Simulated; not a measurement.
# Electron scattering at the Σ3 (111) boundary in fcc Rh

How much does the Σ3 (111) boundary in fcc Rh reflect electrons?

Calculated with an electronic-structure code; plane-wave DFT, LDA, PAW files; relaxation of a bicrystal slab with its lowest layers held; PAW set soft_1, in the first sound run; inputs show where later runs differ.

This is a report of a sequence of runs, with most program output left out.

### 1. Starting point

The cell holds 9 atoms: 9 Rh. Cell: a = 2.689 Å, b = 2.689 Å, c = 28.566 Å, α = 90.0°, β = 90.0°, γ = 120.0°. It derives from Rh. built on the (1 1 1) plane; 1 overlapping atoms removed and the grains opened by 0 Å. Vacuum lies along c.

### 2. Relaxing the bicrystal

The boundary is built by mirroring the lower grain in the boundary plane and removing any atoms that overlap. A thin bicrystal slab is relaxed first, with the lowest layers held and the upper grain free to shift and open.

input.yaml reads:

```yaml
crystal:
  lattice:
    - [2.6891977995, 0.0, 0.0]
    - [-1.3445988998, 2.3289136102, 0.0]
    - [0.0, 0.0, 28.5657664704]
  atoms:
    - { symbol: Rh, position: [0.9999999999, 1.0, 0.1750346872] }
    - { symbol: Rh, position: [0.3333333333, 0.6666666666, 0.2519001483] }
    - { symbol: Rh, position: [0.6666666666, 0.3333333333, 0.3287656093] }
    - { symbol: Rh, position: [0.0, 0.0, 0.4056310703] }
    - { symbol: Rh, position: [0.6666666666, 0.3333333333, 0.4824965313] }
    - { symbol: Rh, position: [0.3333333333, 0.6666666666, 0.5593619923] }
    - { symbol: Rh, position: [0.9999999999, 1.0, 0.6362274533] }
    - { symbol: Rh, position: [0.6666666666, 0.3333333333, 0.7130929143] }
    - { symbol: Rh, position: [0.3333333332, 0.6666666666, 0.7899583753] }
kpoints:
  mp_grid: { grid: [10, 10, 1] }
hamiltonian:
  xc: lda
  pseudopotentials: { kind: paw, paw: { folder: soft_1 }, xc_functional: pbe }
scf:
  occupations: { method: fermi_dirac, width: 0.1 }
relax:
  f_tol: 0.03
  max_steps: 80
  constraints: [{ sites: [0, 1] }]
```

On the command line:

```sh
$ dft run input.yaml --threads 4 --pin off --max-ram 15360MiB --backend cpu --events-out ev --progress --plain --runs-dir out
```

It took 23 s on 4 threads of Arm Neoverse V1, shared host; peak memory 0.62 GiB; 85 s of CPU time.

Relaxation path:

| step | energy less that of the first step (eV) | largest force component (eV/Å) |
| --- | --- | --- |
| 1 | 0.0000 | 0.7835 |
| 2 | -0.0653 | 0.3000 |
| 3 | -0.1021 | 0.0545 |
| 4 | -0.1023 | 0.0084 |

Forces are held to the 6 operations that the run works with; a distortion that breaks them can't arise in this run.

The atoms that moved most (Å):

| atom | dx | dy | dz | length |
| --- | --- | --- | --- | --- |
| Rh9 | 0.000 | 0.000 | -0.361 | 0.361 |
| Rh8 | 0.000 | 0.000 | -0.270 | 0.270 |
| Rh7 | 0.000 | 0.000 | -0.215 | 0.215 |
| Rh6 | 0.000 | 0.000 | -0.185 | 0.185 |
| Rh5 | 0.000 | 0.000 | -0.138 | 0.138 |
| Rh4 | 0.000 | 0.000 | -0.101 | 0.101 |
| Rh3 | 0.000 | 0.000 | -0.071 | 0.071 |

This step gave:

```yaml
free_energy: -56506.2133 eV
energy_at_zero_smearing: -56505.9981 eV
fermi_energy: 13.60 eV
```

The largest force component on a free atom ends at 0.0084 eV/Å, under the tolerance of 0.03, after 4 steps.

### 3. Transmission across the boundary

Bulk layers of each grain are laid under and over the relaxed boundary, and a lead is named in the middle of each, away from the free faces. The mesh across the current, 26×26, is finer than the density's, because channels open and close sharply across the zone. Energies from -0.27 to 0.27 eV in steps of 0.036 eV cover the slope of the Fermi function at 300 K, so the program can form a conductance.

This step: plane-wave DFT, LDA, PAW files; ballistic transport by layer matching (Landauer), zero bias; boundary relaxed in a short slab, bulk layers laid on; PAW set soft_1.

System of this step: Σ3 (111) boundary in fcc Rh. The cell holds 20 atoms: 20 Rh. Cell: a = 2.689 Å, b = 2.689 Å, c = 49.534 Å, α = 90.0°, β = 90.0°, γ = 120.0°. It derives from Rh. Regions: lower grain, 8 atoms (8 Rh); boundary, 5 atoms (5 Rh); upper grain, 7 atoms (7 Rh). Vacuum lies along c.

input.yaml reads:

```yaml
crystal:
  lattice:
    - [2.6891977995, 0.0, 0.0]
    - [-1.3445988998, 2.3289136102, 0.0]
    - [0.0, 0.0, 49.5339337512]
  atoms:
    - { symbol: Rh, position: [-3.3333333335, -6.6666666668, 0.0807527224] }
    - { symbol: Rh, position: [-3.0000000001, -6.0000000001, 0.1250803306] }
    - { symbol: Rh, position: [-2.6666666668, -5.3333333334, 0.1694079388] }
    - { symbol: Rh, position: [-2.3333333334, -4.6666666667, 0.213735547] }
    - { symbol: Rh, position: [-2.0000000001, -4.0000000001, 0.2580631552] }
    - { symbol: Rh, position: [-1.6666666667, -3.3333333334, 0.3023907635] }
    - { symbol: Rh, position: [-1.3333333334, -2.6666666667, 0.3467183717] }
    - { symbol: Rh, position: [-1.0, -2.0, 0.3910459799] }
    - { symbol: Rh, position: [0.3333333333, 0.6666666667, 0.4353735881] }
    - { symbol: Rh, position: [0.6666666667, 0.3333333333, 0.4782679123] }
    - { symbol: Rh, position: [0.0, 0.0, 0.5219950301] }
    - { symbol: Rh, position: [0.6666666667, 0.3333333333, 0.5655747719] }
    - { symbol: Rh, position: [0.3333333333, 0.6666666667, 0.6089540201] }
    - { symbol: Rh, position: [-1.0, -2.0, 0.6532816283] }
    - { symbol: Rh, position: [-1.3333333334, -2.6666666667, 0.6976092365] }
    - { symbol: Rh, position: [-1.6666666667, -3.3333333334, 0.7419368448] }
    - { symbol: Rh, position: [-2.0000000001, -4.0000000001, 0.786264453] }
    - { symbol: Rh, position: [-2.3333333334, -4.6666666667, 0.8305920612] }
    - { symbol: Rh, position: [-2.6666666668, -5.3333333334, 0.8749196694] }
    - { symbol: Rh, position: [-3.0000000001, -6.0000000001, 0.9192472776] }
kpoints:
  mp_grid: { grid: [11, 11, 1] }
hamiltonian:
  xc: lda
  pseudopotentials: { kind: paw, paw: { folder: soft_1 }, xc_functional: pbe }
scf:
  occupations: { method: fermi_dirac, width: 0.1 }
output:
  transmission:
    leads: [[5, 6], [15, 16]]
    kmesh: [26, 26]
    e_range: [-0.27, 0.27]
    de: 0.036
  write_potential: true
  write_density: true
  volumetric_format: npy
  elf: true
```

Elapsed: 2.4 min, on 4 threads; peak memory 2 GiB; 8.6 min of CPU time.

This step gave:

* free energy: -125571.6634 eV
* energy at zero smearing: -125571.1965 eV
* Fermi energy: 18.96 eV
* cell area: 6.263 Å²
* step of the lead's potential: 5.6 meV
* ballistic conductance of the lead: 2.20e15 S/m²
* estimated errors of the lead's conductance: 0, 3.5, 0.1 % (band edges, k-mesh, distance from neutral)
* lead conductance per cell: 1.780 G₀
* step of the upper lead's potential: 6.4 meV
* ballistic conductance of the upper lead: 2.20e15 S/m²
* conductance of the junction: 1.81e15 S/m²
* junction conductance per cell: 1.466 G₀
* estimated errors of the junction's conductance: 0.2, 1, 4.6, 3.1, 0.1 % (energy step, band edges, k-mesh, leads' steps, distance from neutral)
* area resistance that the stack adds (contact term taken off, spin by spin): 0.09742 fΩ m²

Per spin. Transmission, zone mean against energy, zero at the Fermi level:

| energy (eV) | transmission, zone mean |
| --- | --- |
| -0.270 | 1.40 |
| -0.234 | 1.45 |
| -0.198 | 1.41 |
| -0.162 | 1.40 |
| -0.126 | 1.39 |
| -0.090 | 1.42 |
| -0.054 | 1.46 |
| -0.018 | 1.47 |
| 0.018 | 1.45 |
| 0.054 | 1.50 |
| 0.090 | 1.49 |
| 0.126 | 1.50 |
| 0.162 | 1.55 |
| 0.198 | 1.64 |
| 0.234 | 1.76 |
| 0.270 | 1.68 |

Per spin. The open channels, zone mean by energy, zero at the Fermi level:

| energy (eV) | lead | upper lead |
| --- | --- | --- |
| -0.270 | 1.70 | 1.69 |
| -0.234 | 1.74 | 1.74 |
| -0.198 | 1.69 | 1.69 |
| -0.162 | 1.69 | 1.69 |
| -0.126 | 1.74 | 1.74 |
| -0.090 | 1.75 | 1.75 |
| -0.054 | 1.81 | 1.81 |
| -0.018 | 1.77 | 1.77 |
| 0.018 | 1.76 | 1.76 |
| 0.054 | 1.80 | 1.80 |
| 0.090 | 1.81 | 1.81 |
| 0.126 | 1.82 | 1.82 |
| 0.162 | 1.88 | 1.88 |
| 0.198 | 1.88 | 1.88 |
| 0.234 | 1.99 | 1.99 |
| 0.270 | 1.93 | 1.94 |

Transmission over k1 and k2. At -0.0180 eV from the Fermi level (the log's summary may quote the solved energy on the other side of it).

Values, 12 rows by 16 columns, each cell a mean:
```
1.50 1.49 1.46 1.23 0.99 0.93 1.44 1.43 1.78 1.15 0.89 0.98 1.00 0.99 0.95 0.99
1.05 1.55 2.10 1.80 1.81 1.87 2.01 1.80 1.75 1.61 1.12 1.02 1.06 1.32 1.14 0.97
0.95 1.19 1.76 1.55 1.70 1.68 1.70 1.73 1.65 1.66 1.44 0.96 0.98 1.08 1.08 0.99
0.94 0.95 1.98 1.57 1.86 1.86 1.88 1.86 1.85 1.78 1.93 1.29 1.01 0.96 1.00 0.94
1.10 1.54 2.08 1.54 1.89 1.87 1.81 1.79 1.81 1.87 1.84 1.81 1.58 1.75 1.04 1.04
2.02 1.60 1.82 1.60 1.84 1.85 1.80 1.73 1.97 1.78 1.84 1.84 1.66 1.85 1.44 1.74
1.15 1.21 1.60 1.83 1.57 1.84 1.86 1.80 1.74 1.76 1.83 1.87 1.82 1.38 2.13 1.31
0.95 0.88 1.09 1.16 1.70 1.79 1.81 1.86 1.83 1.84 1.84 1.88 1.83 1.93 1.61 1.16
0.97 1.02 1.07 0.98 0.94 1.26 1.84 1.64 1.84 1.88 1.89 1.85 1.80 1.80 1.36 0.94
0.96 0.99 1.25 1.15 0.99 0.94 1.59 1.88 1.66 1.49 1.84 1.88 1.56 1.49 2.08 1.25
1.00 0.93 1.13 1.06 1.10 0.90 1.05 1.35 1.61 2.02 1.65 1.18 1.45 2.10 1.56 1.26
1.67 1.05 0.95 0.97 0.98 0.94 1.01 1.18 2.23 1.15 1.10 0.95 0.95 1.14 1.07 1.72
```
Columns: k1 (b1) from -0.5 to 0.462; rows upwards: k2 (b2) from -0.5 to 0.462.

Open channels over k1 and k2. At -0.0180 eV from the Fermi level (the log's summary may quote the solved energy on the other side of it).

Values, 12 rows by 16 columns, each cell a mean:
```
2.15 2.02 1.83 1.49 1.07 1.04 1.77 1.90 2.28 1.81 1.04 1.02 1.02 1.00 1.05 1.28
1.41 1.97 2.74 2.30 2.29 2.25 2.44 2.38 2.46 1.96 1.46 1.12 1.15 1.53 1.33 1.00
1.00 1.39 2.27 2.02 2.00 2.00 2.00 2.00 2.00 2.22 1.69 1.02 1.00 1.14 1.19 1.00
1.00 1.08 2.33 2.08 2.00 2.00 2.00 2.00 2.00 2.04 2.36 1.59 1.09 1.00 1.14 1.00
1.70 1.84 2.51 2.05 2.00 2.00 2.00 2.00 2.00 2.00 2.00 2.24 2.07 2.05 1.50 1.38
2.43 2.17 2.50 2.04 2.00 2.00 2.00 2.00 2.28 2.00 2.00 2.00 2.01 2.47 2.09 2.28
1.97 1.86 2.04 2.32 2.05 2.00 2.00 2.00 2.00 2.00 2.00 2.00 2.00 2.04 2.58 1.72
1.24 1.06 1.38 1.38 1.98 2.24 2.02 2.00 2.00 2.00 2.00 2.00 2.00 2.46 1.92 1.38
1.00 1.07 1.21 1.00 1.00 1.50 2.30 2.00 2.00 2.00 2.00 2.00 2.00 2.36 1.70 1.00
1.00 1.00 1.41 1.25 1.00 1.00 1.95 2.37 2.19 2.05 2.31 2.31 2.09 2.14 2.47 1.49
1.52 1.07 1.30 1.11 1.28 1.00 1.50 1.92 2.27 2.41 1.95 1.49 1.73 2.53 2.19 1.72
2.25 1.57 1.21 1.00 1.00 1.00 1.51 2.00 2.57 1.72 1.46 1.00 1.01 1.29 1.64 2.28
```
Columns: k1 (b1) from -0.5 to 0.462; rows upwards: k2 (b2) from -0.5 to 0.462.

Valence density in the ca plane at fractional y = 0.000, with atoms of Rh within 0.2 Å of it. It is the smooth field of the valence electrons, not physical close to the nuclei.

Values in units of 1e0 e/Å³, 5 rows by 16 columns, each cell a mean:
```
0.4 0.3 0.2 0.4 0.7 7.4 1.8 0.3 0.2 0.3 0.3 3.5 6.0 0.2 0.0 0.0
0.5 0.9 0.4 0.9 0.4 1.2 0.5 0.8 0.5 0.7 0.7 0.7 1.0 0.1 0.0 0.0
0.6 1.4 0.5 1.4 0.4 0.4 0.3 1.3 0.7 1.0 0.9 0.3 0.4 0.1 0.0 0.0
0.4 0.6 0.3 0.6 0.5 2.7 0.8 0.6 0.4 0.5 0.5 1.4 2.2 0.1 0.0 0.0
0.4 0.3 0.2 0.3 0.9 9.7 2.3 0.3 0.2 0.2 0.3 4.6 8.0 0.2 0.0 0.0
```
Columns run along c (16.0 Å, from fractional 0.68 to 1.00 of the cell), rows up along a (2.7 Å). Atoms in or near the plane, at fractional coordinates: Rh at (0.79, 0.00), Rh at (0.92, 0.00).

ELF in the ca plane at fractional y = 0.000, with atoms of Rh within 0.2 Å of it. It is the smooth field of the valence electrons, not physical close to the nuclei.

Values, 5 rows by 16 columns, each cell a mean:
```
0.24 0.23 0.20 0.24 0.28 0.65 0.36 0.24 0.21 0.22 0.24 0.47 0.60 0.15 0.04 0.00
0.25 0.30 0.23 0.31 0.24 0.33 0.25 0.30 0.25 0.28 0.27 0.27 0.32 0.16 0.04 0.00
0.27 0.37 0.25 0.39 0.24 0.25 0.23 0.37 0.28 0.32 0.32 0.23 0.26 0.19 0.05 0.00
0.24 0.26 0.22 0.26 0.25 0.45 0.29 0.26 0.23 0.24 0.24 0.34 0.42 0.15 0.04 0.00
0.25 0.24 0.19 0.25 0.30 0.70 0.38 0.26 0.20 0.22 0.25 0.50 0.65 0.16 0.04 0.00
```
Columns run along c (16.0 Å, from fractional 0.68 to 1.00 of the cell), rows up along a (2.7 Å). Atoms in or near the plane, at fractional coordinates: Rh at (0.79, 0.00), Rh at (0.92, 0.00).

Electrostatic potential energy in the ca plane at fractional y = 0.000, with atoms of Rh within 0.2 Å of it. With pseudopotentials it is smooth inside the atoms' cores, unlike the true potential.

Ten even steps from '0' (-51 eV) to '9' (25 eV), each cell a mean:
```
89999999999984000489999999999984001589999999
99888999888996323799888999888996324799999999
98767898767898767898767898767898767999999999
98645898646899989998546898546899999999999999
98656898656899888998656898656899888999999999
99878999878997545899878999878997545899999999
89999999999985101589999999999985102699999999
89999999999983000489999999999983000489999999
```
Columns run along c (16.0 Å, from fractional 0.68 to 1.00 of the cell; values clipped at the 3rd and 97th percentile), rows up along a (2.7 Å). Atoms in or near the plane, at fractional coordinates: Rh at (0.79, 0.00), Rh at (0.92, 0.00).

The larger of the two leads' potential steps is 6.4 meV from period to period, small in itself. The program estimates the junction's conductance to 4.6 % from the k-mesh, 0.1 % from the leads' distance from neutral and 3.1 % from their steps.

By hand: 1/G − 1/G_lead = 1/1.813 − 1/2.202 = 0.0975 fΩ m² with G in 10¹⁵ S/m².

### 4. Specific resistance

This step: plane-wave DFT, LDA, PAW files; ballistic transport by layer matching (Landauer), zero bias; specific resistance of the boundary; PAW set soft_1.

Numbers from this step:

```yaml
area_resistance: 0.09826 fΩ m²
t_over_the_leads_mean_channel_count: 0.8219
```

Averaged over the energies near the Fermi level, 82.2 % of the channels pass, which makes 0.0983 fΩ m².

By hand, with T and the leads' channels N averaged over the energies near the Fermi level: RA = A (h/2e²)(1/T − ½[1/N₁ + 1/N₂]) = 6.263×10⁻²⁰ m² × 12 906 Ω × (1/1.465 − ½[1/1.783 + 1/1.783]) = 0.0983 fΩ m².

### 5. Single-crystal slab for reference

The free faces cost energy too. A single-crystal slab with the same faces and held layers is relaxed, so that they cancel.

This step: plane-wave DFT, LDA, PAW files; relaxation of a single-crystal slab with its lowest layers held; PAW set soft_1.

System of this step: Rh slab, plane (1, 1, 1). The cell holds 9 atoms: 9 Rh. Cell: a = 2.689 Å, b = 2.689 Å, c = 28.566 Å, α = 90.0°, β = 90.0°, γ = 120.0°. It derives from Rh. Vacuum lies along c.

input.yaml reads:

```yaml
crystal:
  lattice:
    - [2.6891977995, 0.0, 0.0]
    - [-1.3445988998, 2.3289136102, 0.0]
    - [0.0, 0.0, 28.5657664704]
  atoms:
    - { symbol: Rh, position: [0.3333333332, 0.6666666666, 0.1750346872] }
    - { symbol: Rh, position: [0.6666666665, 0.3333333332, 0.2519001483] }
    - { symbol: Rh, position: [0.9999999999, 0.9999999999, 0.3287656093] }
    - { symbol: Rh, position: [0.3333333332, 0.6666666666, 0.4056310703] }
    - { symbol: Rh, position: [0.6666666666, 0.3333333333, 0.4824965313] }
    - { symbol: Rh, position: [0.9999999999, 1.0, 0.5593619923] }
    - { symbol: Rh, position: [0.3333333333, 0.6666666666, 0.6362274533] }
    - { symbol: Rh, position: [0.6666666666, 0.3333333333, 0.7130929143] }
    - { symbol: Rh, position: [0.0, 0.0, 0.7899583753] }
kpoints:
  mp_grid: { grid: [10, 10, 1] }
hamiltonian:
  xc: lda
  pseudopotentials: { kind: paw, paw: { folder: soft_1 }, xc_functional: pbe }
scf:
  occupations: { method: fermi_dirac, width: 0.1 }
relax:
  f_tol: 0.03
  max_steps: 80
  constraints: [{ sites: [0, 1] }]
```

Wall time 22 s (4 threads); peak memory 0.62 GiB; 83 s of CPU time.

Relaxation path:

| step | energy less that of the first step (eV) | largest force component (eV/Å) |
| --- | --- | --- |
| 1 | 0.0000 | 0.7833 |
| 2 | -0.0633 | 0.3011 |
| 3 | -0.0990 | 0.0729 |
| 4 | -0.0993 | 0.0105 |

The atoms that moved most (Å):

| atom | dx | dy | dz | length |
| --- | --- | --- | --- | --- |
| Rh9 | 0.000 | 0.000 | -0.356 | 0.356 |
| Rh8 | 0.000 | 0.000 | -0.264 | 0.264 |
| Rh7 | 0.000 | 0.000 | -0.210 | 0.210 |
| Rh6 | 0.000 | 0.000 | -0.178 | 0.178 |
| Rh5 | 0.000 | 0.000 | -0.137 | 0.137 |
| Rh4 | 0.000 | 0.000 | -0.097 | 0.097 |
| Rh3 | 0.000 | 0.000 | -0.065 | 0.065 |

The relaxed structure:

```
Rh
1.0
     2.68920    0.00000    0.00000
    -1.34460    2.32891    0.00000
     0.00000    0.00000   28.56577
Rh
9
Direct
  0.33333 0.66667 0.17503
  0.66667 0.33333 0.25190
  0.00000 0.00000 0.32649
  0.33333 0.66667 0.40223
  0.66667 0.33333 0.47769
  0.00000 0.00000 0.55314
  0.33333 0.66667 0.62888
  0.66667 0.33333 0.70384
  0.00000 0.00000 0.77751
```

Numbers from this step:

| Quantity | Value |
| --- | --- |
| free energy | -56506.2417 eV |
| energy at zero smearing | -56506.0241 eV |
| Fermi energy | 13.59 eV |

The largest force component on a free atom ends at 0.011 eV/Å, under the tolerance of 0.03, after 4 steps.

### 6. Bulk reference

The perfect crystal gives the energy per atom, for the atoms by which bicrystal and slab differ.

This step: plane-wave DFT, LDA, PAW files; bulk reference; PAW set soft_1.

System of this step: Rh. It takes space group Fm-3m (No. 225, cubic). The conventional cell has a = 3.803 Å, b = 3.803 Å, c = 3.803 Å, α = 90.00°, β = 90.00°, γ = 90.00°. Rh has 12 Rh at 2.69 Å nearest.

input.yaml, the sections that differ from step 5:

```yaml
crystal:
  lattice:
    - [0.0, 1.90155, 1.90155]
    - [1.90155, 0.0, 1.90155]
    - [1.90155, 1.90155, 0.0]
  atoms:
    - { symbol: Rh, position: [0.0, 0.0, 0.0] }
kpoints:
  mp_grid: { grid: [20, 20, 20] }
# hamiltonian, scf: as in step 5
# relax: removed
```

It took 0.78 s on 4 threads; peak memory 0.29 GiB; 2.4 s of CPU time.

Numbers from this step:

```yaml
free_energy: -6278.6900 eV
energy_at_zero_smearing: -6278.6682 eV
fermi_energy: 22.08 eV
```

### 7. Boundary energy

This step: plane-wave DFT, LDA, PAW files; bicrystal less single-crystal slab less bulk atoms, a boundary area; PAW set soft_1.

This step gave:

* excess energy of the cell: 0.02608 eV
* boundary energy: 0.06671 J/m²

The boundary costs 0.067 J/m².

By hand: 0.0261 eV / 6.263 Å² × 16.02 = 0.0667 J/m².

### 8. Results

```yaml
specific_resistance_of_the_boundary: 0.0983 fΩ m²
share_of_channels_that_pass: 0.822
boundary_energy: 0.0667 J/m²
```

What this shows: The boundary has a specific resistance of 0.098 fΩ m² and an energy of 0.067 J/m². The boundary reflects 18 % of the channels; 0.098 fΩ m² is 0.98×10⁻¹² Ω·cm².

[Logs are printed without paths, hosts, clocks, repeated set-up lines and the standing remarks that a program may print on its own settings, such as how far it seeks lower states.]

[Hosts, paths, dates, database ids (printed as entryN), source tags and the programs' standing remarks are cut or masked in the printed files.]
